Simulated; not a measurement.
## The 1T-NiS2 bilayer (AA) under a gate

Wanted: Fermi level and gate voltage of the 1T-NiS2 bilayer (AA) as it is charged.

Method: plane-wave DFT, PBE-D3(BJ), built-in PAW.

## 1. Starting point

The cell holds 6 atoms: 4 S and 2 Ni. Its edges and angles: a = 3.350 Å, b = 3.350 Å, c = 45.175 Å, α = 90.0°, β = 90.0°, γ = 120.0°. Regions: layer 1: 1T-NiS2, 3 atoms (2 S and 1 Ni); layer 2: 1T-NiS2, 3 atoms (2 S and 1 Ni). Vacuum lies along c.

## 2. Relaxation

The starting cell is a guess, so the in-plane lattice and the atoms are relaxed first, with the slab cut off from its images along the normal.

Input file input.yaml:

```yaml
crystal:
  lattice:
    - [3.35, 0.0, 0.0]
    - [-1.675, 2.9011851027, 0.0]
    - [0.0, 0.0, 45.1748254793]
  atoms:
    - { symbol: S, position: [0.6666666667, 0.3333333333, 0.4216950436] }
    - { symbol: Ni, position: [0.0, 0.0, 0.4442453548] }
    - { symbol: S, position: [0.3333333333, 0.6666666667, 0.4667956659] }
    - { symbol: S, position: [0.6666666667, 0.3333333333, 0.5332043341] }
    - { symbol: Ni, position: [0.0, 0.0, 0.5557546452] }
    - { symbol: S, position: [0.3333333333, 0.6666666667, 0.5783049564] }
  periodic: [true, true, false]
kpoints:
  mp_grid: { grid: [12, 12, 1] }
hamiltonian:
  xc: pbe
  dispersion: d3bj
scf:
  occupations: { method: fermi_dirac, width: 0.05 }
  convergence: { dr2_threshold: 1.0e-09 }
relax:
  f_tol: 0.004
  max_steps: 90
  cell: {}
output:
  write_potential: true
  write_density: true
  volumetric_format: npy
```

Run with:

```console
dft run input.yaml --threads 4 --pin off --max-ram 16384MiB --backend cpu --events-out ev --progress --plain --runs-dir out
```

Numbers of over 12 decimals in the logs are rounded to 6 here.

What it wrote:

```text
Warning: relax.cell: scf.convergence.dr2_threshold = 1e-9 eV is looser than the 2.05796840724e-10 eV advised for a relaxation that steers and ends on the stress (1e-10 eV for each atom of the cell: 6, times the square of relax.cell.stress_2d_tol = 0.05 N/m over 17.1 Å (the atoms' height at the walk's start and 5 Å past either face), 2.928e-2 GPa, over a crystal's default 0.05). What an SCF threshold leaves in a stress goes as its square root, and in the free energy as the threshold itself, and one threshold admits the most on a small cell: [figures from the program's tests cut] Set scf.convergence.dr2_threshold to 2.05796840724e-10 eV or tighter. [rest of the remark cut]
Engine: dft, aarch64-unknown-linux-gnu
Pseudopotentials: kind: paw
Pseudopotential: S, paw, valence charge 6, recommended cutoff 420 eV (normal), S.paw
Pseudopotential: Ni, paw, valence charge 18, recommended cutoff 420 eV (normal), Ni.paw
Functional definition: PBE
  parameter kappa = 0.804
  parameter beta = 0.066725
  exchange = pbe_x(kappa = kappa, mu = beta*pi^2/3)
  correlation = pbe_c(beta = beta)
Crystal: 6 atoms, lattice volume = 439.053 Å³
Basis set: ecut = 420 eV, 8683 PW (Γ), exchange–correlation on 48×48×640 points (8 copies of the dense FFT grid, shifted against one another)
Bands: 36, of which v1, the nominal top of the filled ones, is band 30 counted from 1 (29 counted from 0)
Symmetry: 12 space group operations
Space group: P-3m1 (ITA 164), of the structure as read, at distance tolerance 7.6e-5 Å
k-points: 19 of 144
Non-local potential: S, projectors of the file, l = 0: 2, l = 1: 2, l = 2: 2
Non-local potential: Ni, projectors of the file, l = 0: 3, l = 1: 2, l = 2: 3, l = 3: 1
PAW form: soft (Blöchl's): semilocal exchange-correlation on the pseudo side does not see the compensation charge
PAW one-centre angular grid: S, 110 points (default); XC on 64 Gauss nodes
PAW one-centre angular grid: Ni, 590 points (default); XC on 64 Gauss nodes
Initial density: superposition of atomic densities (neutral atoms: chi_scale 0, normalization atom), corrected by the library's trained network
Initial wavefunctions: pseudopotential atomic-orbital guess
Functional: x = pbe(κ = 0.804, μ = 0.219515), c = pbe(β = 0.066725)
SCF iter   1: F=—  HF=-15290.275867 eV  |F-HF|=—  |Δ(HF+E_count)|=         —  Δρ=3.04e-3  dr2=2.98e-2  ethr=1.77e-3  ⟨swp⟩=18.8  Hψ=5588  notcnv=0
preconditioner: auto → LDOS  [insulator: Δε(μ)=0.274 eV  Ē_g=8.084 eV  σ=0.050 eV  W_gap=0.60  n_scr=28 (ndim 8)  ℏωp=11.8 eV  f_vac=0.763  D(μ)=1.29/eV (n_scr^D=10)  ε∞_Penn≈3.1  β→1.0]
SCF iter   2: F=—  HF=-15290.286282 eV  |F-HF|=—  |Δ(HF+E_count)|=   1.04e-2  Δρ=5.96e-3  dr2=1.21e-1  ethr=4.97e-5  ⟨swp⟩=4.3  Hψ=1992  notcnv=0
SCF iter   3: F=—  HF=-15290.278694 eV  |F-HF|=—  |Δ(HF+E_count)|=   7.59e-3  Δρ=2.63e-3  dr2=2.13e-2  ethr=4.97e-5  ⟨swp⟩=2.9  Hψ=1381  notcnv=0
SCF iter   4: F=—  HF=-15290.276652 eV  |F-HF|=—  |Δ(HF+E_count)|=   2.04e-3  Δρ=3.57e-4  dr2=5.77e-4  ethr=3.56e-5  ⟨swp⟩=2.6  Hψ=1056  notcnv=0
SCF iter   5: F=—  HF=-15290.276644 eV  |F-HF|=—  |Δ(HF+E_count)|=   8.11e-6  Δρ=5.28e-5  dr2=3.38e-5  ethr=9.61e-7  ⟨swp⟩=3.1  Hψ=1522  notcnv=0
SCF iter   6: F=—  HF=-15290.276578 eV  |F-HF|=—  |Δ(HF+E_count)|=   6.64e-5  Δρ=1.03e-5  dr2=4.52e-7  ethr=5.64e-8  ⟨swp⟩=3.1  Hψ=1341  notcnv=0
SCF iter   7: F=—  HF=-15290.276516 eV  |F-HF|=—  |Δ(HF+E_count)|=   6.17e-5  Δρ=4.78e-6  dr2=1.24e-7  ethr=7.53e-10  ⟨swp⟩=3.1  Hψ=1625  notcnv=0
SCF iter   8: F=—  HF=-15290.276516 eV  |F-HF|=—  |Δ(HF+E_count)|=   2.04e-7  Δρ=1.29e-6  dr2=8.35e-9  ethr=2.07e-10  ⟨swp⟩=2.9  Hψ=1391  notcnv=0
SCF iter   9: F=-15290.276516 eV  HF=-15290.276516 eV  |F-HF|=5.36e-9  |Δ(HF+E_count)|=   1.50e-8  Δρ=3.53e-7  dr2=4.93e-10  ethr=1.67e-12  ⟨swp⟩=12.3  Hψ=6009  notcnv=0
SCF 1 converged in 9 iterations: F = -15290.276516 eV  dr2 = 4.93e-10
  greatest PAW one-centre occupation: 1.000 electrons in one spin orbital (limit 2), on the Ni atom at site 4 (counted from 0), in its partial waves of l = 1
relax step   1: F+E_penalty+E_count = -15290.27651649 eV  Δ(F+E_penalty+E_count) = +0.000e0 eV  max|allowed force component| = 1.939e0 eV/Å  Δτ_max = 0.0000 Å  P = +8.992 N/m  Ω = 439.053 Å³  fix = [c, alpha, beta]  reactions: c +0.000 N/m  (9 SCF iters, accepted)
Crystal: 6 atoms, lattice volume = 430.102 Å³
Basis set: ecut = 420 eV, 8515 PW (Γ), exchange–correlation on 48×48×640 points (8 copies of the dense FFT grid, shifted against one another)
Initial density: handed on by an earlier stage of this run
Initial wavefunctions: those handed on with the density
iter 1 solved again at ethr=1.38e-4 eV; its pass at ethr=3.10e-3 eV (dr2=8.29e-2 eV) is discarded
SCF iter   1: F=—  HF=-15290.772345 eV  |F-HF|=—  |Δ(HF+E_count)|=         —  Δρ=1.07e-2  dr2=8.46e-2  ethr=1.38e-4  ⟨swp⟩=2.4  Hψ=4894  notcnv=0
preconditioner: auto → LDOS  [metal: Δε(μ)=0.016 eV  Ē_g=7.833 eV  σ=0.050 eV  W_gap=0.08  n_scr=28 (ndim 8)  ℏωp=11.9 eV  f_vac=0.761  D(μ)=2.19/eV (n_scr^D=12)  β→1.0]
SCF iter   2: F=—  HF=-15290.809084 eV  |F-HF|=—  |Δ(HF+E_count)|=   3.67e-2  Δρ=2.26e-3  dr2=2.71e-2  ethr=1.38e-4  ⟨swp⟩=2.9  Hψ=1245  notcnv=0
SCF iter   3: F=—  HF=-15290.805553 eV  |F-HF|=—  |Δ(HF+E_count)|=   3.53e-3  Δρ=1.35e-3  dr2=1.01e-2  ethr=4.51e-5  ⟨swp⟩=3.2  Hψ=1640  notcnv=0
SCF iter   4: F=—  HF=-15290.804617 eV  |F-HF|=—  |Δ(HF+E_count)|=   9.36e-4  Δρ=2.81e-4  dr2=7.85e-4  ethr=1.68e-5  ⟨swp⟩=2.8  Hψ=1127  notcnv=0
SCF iter   5: F=—  HF=-15290.804470 eV  |F-HF|=—  |Δ(HF+E_count)|=   1.47e-4  Δρ=9.86e-5  dr2=4.49e-5  ethr=1.31e-6  ⟨swp⟩=2.0  Hψ=1116  notcnv=0
SCF iter   6: F=—  HF=-15290.804362 eV  |F-HF|=—  |Δ(HF+E_count)|=   1.08e-4  Δρ=2.09e-5  dr2=3.61e-6  ethr=7.48e-8  ⟨swp⟩=3.1  Hψ=1625  notcnv=0
SCF iter   7: F=—  HF=-15290.804300 eV  |F-HF|=—  |Δ(HF+E_count)|=   6.15e-5  Δρ=1.06e-5  dr2=4.42e-7  ethr=6.01e-9  ⟨swp⟩=2.4  Hψ=1199  notcnv=0
SCF iter   8: F=—  HF=-15290.804301 eV  |F-HF|=—  |Δ(HF+E_count)|=   4.21e-7  Δρ=2.45e-6  dr2=2.81e-8  ethr=7.37e-10  ⟨swp⟩=2.6  Hψ=1346  notcnv=0
SCF iter   9: F=—  HF=-15290.804301 eV  |F-HF|=—  |Δ(HF+E_count)|=   7.72e-8  Δρ=5.65e-7  dr2=1.12e-9  ethr=4.69e-11  ⟨swp⟩=3.3  Hψ=1555  notcnv=0
SCF iter  10: F=-15290.804301 eV  HF=-15290.804301 eV  |F-HF|=6.00e-11  |Δ(HF+E_count)|=   3.92e-9  Δρ=2.33e-7  dr2=2.88e-10  ethr=1.67e-12  ⟨swp⟩=11.5  Hψ=5611  notcnv=0
SCF 2 converged in 10 iterations: F = -15290.804301 eV  dr2 = 2.88e-10
[...]
SCF iter   7: F=—  HF=-15290.909332 eV  |F-HF|=—  |Δ(HF+E_count)|=   9.24e-5  Δρ=1.73e-5  dr2=2.20e-6  ethr=9.16e-8  ⟨swp⟩=2.5  Hψ=1182  notcnv=0
SCF iter   8: F=—  HF=-15290.909281 eV  |F-HF|=—  |Δ(HF+E_count)|=   5.11e-5  Δρ=4.05e-6  dr2=8.39e-8  ethr=3.66e-9  ⟨swp⟩=3.3  Hψ=1527  notcnv=0
SCF iter   9: F=—  HF=-15290.909281 eV  |F-HF|=—  |Δ(HF+E_count)|=   7.54e-8  Δρ=2.32e-6  dr2=1.70e-8  ethr=1.40e-10  ⟨swp⟩=3.2  Hψ=1535  notcnv=0
SCF iter  10: F=—  HF=-15290.909281 eV  |F-HF|=—  |Δ(HF+E_count)|=   1.49e-8  Δρ=5.35e-7  dr2=1.31e-9  ethr=2.84e-11  ⟨swp⟩=2.6  Hψ=1229  notcnv=0
SCF iter  11: F=-15290.909281 eV  HF=-15290.909281 eV  |F-HF|=5.04e-9  |Δ(HF+E_count)|=   2.36e-8  Δρ=3.00e-7  dr2=2.86e-10  ethr=1.67e-12  ⟨swp⟩=10.8  Hψ=5381  notcnv=0
SCF 3 converged in 11 iterations: F = -15290.909281 eV  dr2 = 2.86e-10
relax step   3: F+E_penalty+E_count = -15290.90928083 eV  Δ(F+E_penalty+E_count) = -1.050e-1 eV  max|allowed force component| = 9.967e-2 eV/Å  Δτ_max = 0.1957 Å  P = +1.223 N/m  Ω = 431.073 Å³  energy of the carried Pulay correction = +2.983e-4 eV  fix = [c, alpha, beta]  reactions: c +0.000 N/m  (11 SCF iters, accepted)
[...]
relax step   4: F+E_penalty+E_count = -15290.91450088 eV  Δ(F+E_penalty+E_count) = -5.220e-3 eV  max|allowed force component| = 7.309e-2 eV/Å  Δτ_max = 0.0604 Å  P = +0.199 N/m  Ω = 435.539 Å³  energy of the carried Pulay correction = +1.307e-4 eV  fix = [c, alpha, beta]  reactions: c +0.000 N/m  (10 SCF iters, accepted)
[...]
relax step   5: F+E_penalty+E_count = -15290.91604955 eV  Δ(F+E_penalty+E_count) = -1.549e-3 eV  max|allowed force component| = 1.020e-2 eV/Å  Δτ_max = 0.0203 Å  P = +0.025 N/m  Ω = 436.499 Å³  energy of the carried Pulay correction = +9.490e-5 eV  fix = [c, alpha, beta]  reactions: c +0.000 N/m  (8 SCF iters, accepted)
[...]
relax step   6: F+E_penalty+E_count = -15290.91606922 eV  Δ(F+E_penalty+E_count) = -1.967e-5 eV  max|allowed force component| = 7.093e-4 eV/Å  Δτ_max = 0.0028 Å  P = -0.002 N/m  Ω = 436.624 Å³  energy of the carried Pulay correction = +9.024e-5 eV  fix = [c, alpha, beta]  reactions: c -0.000 N/m  (6 SCF iters, accepted)
Initial wavefunctions: pseudopotential atomic-orbital guess (no wavefunctions were taken with the density)
iter 1 solved again at ethr=3.79e-7 eV; its pass at ethr=3.10e-3 eV (dr2=2.27e-4 eV) is discarded
SCF iter   1: F=—  HF=-15290.916152 eV  |F-HF|=—  |Δ(HF+E_count)|=         —  Δρ=2.38e-6  dr2=7.58e-9  ethr=3.79e-7  ⟨swp⟩=5.3  Hψ=8136  notcnv=0
eigensolver tolerance schedule: the retry pair's looser diagonalisation over-reported the residual by 30009.63 of it (diagonalisation noise at an unbounded share of the residual, at the tolerance the schedule requests for it); recorded, not acted on — ethr = c·dr2/N_el stays at c = 1.0e-1
preconditioner: auto → LDOS  [metal: Δε(μ)=0.011 eV  Ē_g=7.754 eV  σ=0.050 eV  W_gap=0.06  n_scr=28 (ndim 8)  ℏωp=11.8 eV  f_vac=0.769  D(μ)=2.29/eV (n_scr^D=14)  β→1.0]
SCF iter   2: F=—  HF=-15290.915995 eV  |F-HF|=—  |Δ(HF+E_count)|=   1.58e-4  Δρ=1.05e-5  dr2=3.03e-7  ethr=1.26e-11  ⟨swp⟩=6.2  Hψ=3085  notcnv=0
SCF iter   3: F=—  HF=-15290.915994 eV  |F-HF|=—  |Δ(HF+E_count)|=   1.65e-7  Δρ=3.82e-6  dr2=4.50e-8  ethr=1.26e-11  ⟨swp⟩=2.4  Hψ=1325  notcnv=0
SCF iter   4: F=—  HF=-15290.915994 eV  |F-HF|=—  |Δ(HF+E_count)|=   1.28e-7  Δρ=1.04e-6  dr2=5.71e-9  ethr=1.26e-11  ⟨swp⟩=3.3  Hψ=1440  notcnv=0
SCF iter   5: F=-15290.915995 eV  HF=-15290.915994 eV  |F-HF|=1.27e-8  |Δ(HF+E_count)|=   3.31e-9  Δρ=1.12e-7  dr2=2.11e-10  ethr=1.67e-12  ⟨swp⟩=14.5  Hψ=6357  notcnv=0
SCF 7 converged in 5 iterations: F = -15290.915995 eV  dr2 = 2.11e-10
relax step   7: F+E_penalty+E_count = -15290.91599450 eV  Δ(F+E_penalty+E_count) = +7.472e-5 eV  max|allowed force component| = 7.080e-4 eV/Å  Δτ_max = 0.0000 Å  P = -0.007 N/m  Ω = 436.624 Å³  fix = [c, alpha, beta]  reactions: c -0.000 N/m  stress off target by 6.91e-3 N/m on what of the cell is left free  SCF on the basis re-selected at this cell (its energy is not comparable with the rows above)  (5 SCF iters)
basis re-selected at this cell: Δ(F+E_penalty+E_count) = +7.472e-5 eV, ΔP = -0.005 N/m vs the last step (what re-selecting the basis moved, of the pressure what is left beyond the Pulay correction that the steps carried, after the strain that the cell walked since its last selection, with what the two solves' SCF thresholds leave and, on support functions, any second-order correction that the steps lacked; it is no m [...]
WARN: The output density's exchange-correlation potential varies sharply where the density is thin. Do not read a vacuum level from v_tot or v_xc, or from such a field of the output density. On a cell that repeats whose density bears no net charge and no dipole along the vacuum's axis use v_es (v_loc + v_h of the components); under efield.dipole_correction with no amplitude use v_es + v_field, which holds any externa [...]
SCF converged after 5 iterations
Free energy (F): -15290.915995 eV
Harris-Foulkes:  -15290.915994 eV  (|F-HF|=1.27e-8)
Internal energy: -15290.897780 eV  (E = F + TS)
E sigma→0 (E₀):  -15290.906887 eV
Entropy (-TS):   -0.018215 eV (-3.036 meV/atom)
Fermi energy:    -5.471180 eV
--- Per-component energies (eV) ---
  E_band       = -1751.537323
  E_kinetic    = 989.691527
  E_local      = -297703.662626  (includes V_loc(G=0)·N_el)
  E_nonlocal   = 1377.064847
  E_hartree    = 147605.063782
  E_xc         = -558.341395
  E_vxc        = -569.070444  (∫ρ·V_xc dr)
  E_paw        = -5652.610563  (= ΣΔE_a)
  E_vpaw       = -1055.692938  (= ΣTr[D̂ρ^β])
  E_aug_tail   = 0.001000  (compensation charges beyond the density's cutoff)
  E_ewald      = 138653.791403
  E_disp       = -1.895754  (pairwise vdW)
  E_smearing   = -0.018215  (= −TS)
  E_closure    = -0.000000  (closes the sum)
  Σ components = -15290.915995   (vs F -15290.915995, Δ=0.00e0)
--- Forces (eV/Å), atoms counted from 1 ---
  atom   1  S      0.00000000     0.00000000    -0.00030829
  atom   2  Ni    -0.00000000     0.00000000     0.00070805
  atom   3  S     -0.00000000    -0.00000000    -0.00062351
  atom   4  S      0.00000000     0.00000000     0.00062351
  atom   5  Ni     0.00000000    -0.00000000    -0.00070805
  atom   6  S      0.00000000    -0.00000000     0.00030829
  max |Σ_I F_I| component: 5.42e-20 eV/Å
--- 2D stress c σ (N/m, compression-positive) ---
       -0.006906      -0.000000       0.000000
        0.000000      -0.006906       0.000000
        0.000000       0.000000      -0.000000
  P = ½ c Tr σ = -0.0069 N/m
--- Band table (eV; the first three rows and the last of 19) ---
  k-point 0: bands = [... 26 lower, -6.2219, -5.8784, -5.8784, -4.9309, -4.2544, -4.2544, -3.8651, -3.8651, ... 2 higher]
  k-point 1: bands = [... 26 lower, -6.3046, -6.1674, -5.9369, -4.9438, -4.4620, -4.3315, -4.1933, -3.8944, ... 2 higher]
  k-point 2: bands = [... 26 lower, -6.5513, -6.3907, -6.1562, -5.7280, -4.9091, -4.4704, -4.3185, -3.9367, ... 2 higher]
  k-point 18: bands = [... 26 lower, -7.4278, -7.4278, -7.1596, -7.1596, -5.4232, -5.4232, -4.2264, -4.2264, ... 2 higher]
  the weakly bound empty levels are not read free of the cell's end (no_gap_told)
--- Relaxed structure (6 steps of the walk, 6 accepted, 1 SCFs on fresh bases) ---
  F+E_penalty+E_count = -15290.91599450 eV   max|allowed force component| = 7.080e-4 eV/Å   (the final SCF, on the basis selected at the relaxed cell)
  cell:  # Å, volume = 436.6238 Å³
    - [3.340721, 0, 0]
    - [-1.670360, 2.893149, 0]
    - [0, 0, 45.1748254793]
  atoms:
    - { symbol: S, position: [0.666667, 0.333333, 0.424324] }
    - { symbol: Ni, position: [0, 0, 0.450554] }
    - { symbol: S, position: [0.333333, 0.666667, 0.475899] }
    - { symbol: S, position: [0.666667, 0.333333, 0.524101] }
    - { symbol: Ni, position: [0, 0, 0.549446] }
    - { symbol: S, position: [0.333333, 0.666667, 0.575676] }
```

It took 34 s on 4 threads of Arm Neoverse V2, shared host; peak memory 0.97 GiB; 2.1 min of CPU time.

This run has no spin polarisation, although Ni can carry a moment.

The steps of the relaxation:

```csv
step,energy less that of the first step (eV),largest force component (eV/Å),volume (Å³)
1,0.0000,1.9392,439.05
2,-0.5278,0.6221,430.10
3,-0.6328,0.0997,431.07
4,-0.6380,0.0731,435.54
5,-0.6395,0.0102,436.50
6,-0.6396,0.0007,436.62
7*,-0.6395,0.0007,436.62
```

Relaxation steps marked * repeat the geometry before them on a plane-wave basis chosen anew for their cell, so energy and pressure can jump there.

The run keeps the 12 symmetry operations that it works with, so distortions that break them were not tested.

```csv
cell as run,before,after,change
a (Å),3.350,3.341,-0.3 %
b (Å),3.350,3.341,-0.3 %
```

The atoms that moved most (Å, along periodic axes as changes of fractional coordinates times the final cell, across vacuum about the mean position):

```csv
atom,dx,dy,dz,length
S3,0.000,0.000,0.411,0.411
S4,0.000,0.000,-0.411,0.411
Ni5,0.000,0.000,-0.285,0.285
Ni2,0.000,0.000,0.285,0.285
S1,0.000,0.000,0.119,0.119
S6,0.000,0.000,-0.119,0.119
```

Final coordinates:

```cif
data_structure
_symmetry_space_group_name_H-M 'P 1'
_symmetry_Int_Tables_number 1
_cell_length_a 3.3407
_cell_length_b 3.3407
_cell_length_c 45.1748
_cell_angle_alpha 90.000
_cell_angle_beta 90.000
_cell_angle_gamma 120.000
_cell_volume 436.62
loop_
_atom_site_label
_atom_site_type_symbol
_atom_site_fract_x
_atom_site_fract_y
_atom_site_fract_z
_atom_site_occupancy
S1 S 0.66667 0.33333 0.42432 1
Ni2 Ni 0.00000 0.00000 0.45055 1
S3 S 0.33333 0.66667 0.47590 1
S4 S 0.66667 0.33333 0.52410 1
Ni5 Ni 0.00000 0.00000 0.54945 1
S6 S 0.33333 0.66667 0.57568 1
```

Numbers from this step:

```
energy at zero smearing : -15290.9069 eV
```

The lattice constant a goes from 3.350 to 3.341 Å.

(Continued in part 2 of 3.)

[Logs are printed without paths, hosts, clocks, repeated set-up lines and the standing remarks that a program may print on its own settings, such as how far it seeks lower states.]

[Hosts, paths, dates, database ids (printed as entryN), source tags and the programs' standing remarks are cut or masked in the printed files.]

[Maps of the electrostatic potential energy from the program leave out the sawtooth potential of an applied field or a dipole correction, so their vacuum need not be flat; planar profiles and work functions include it.]
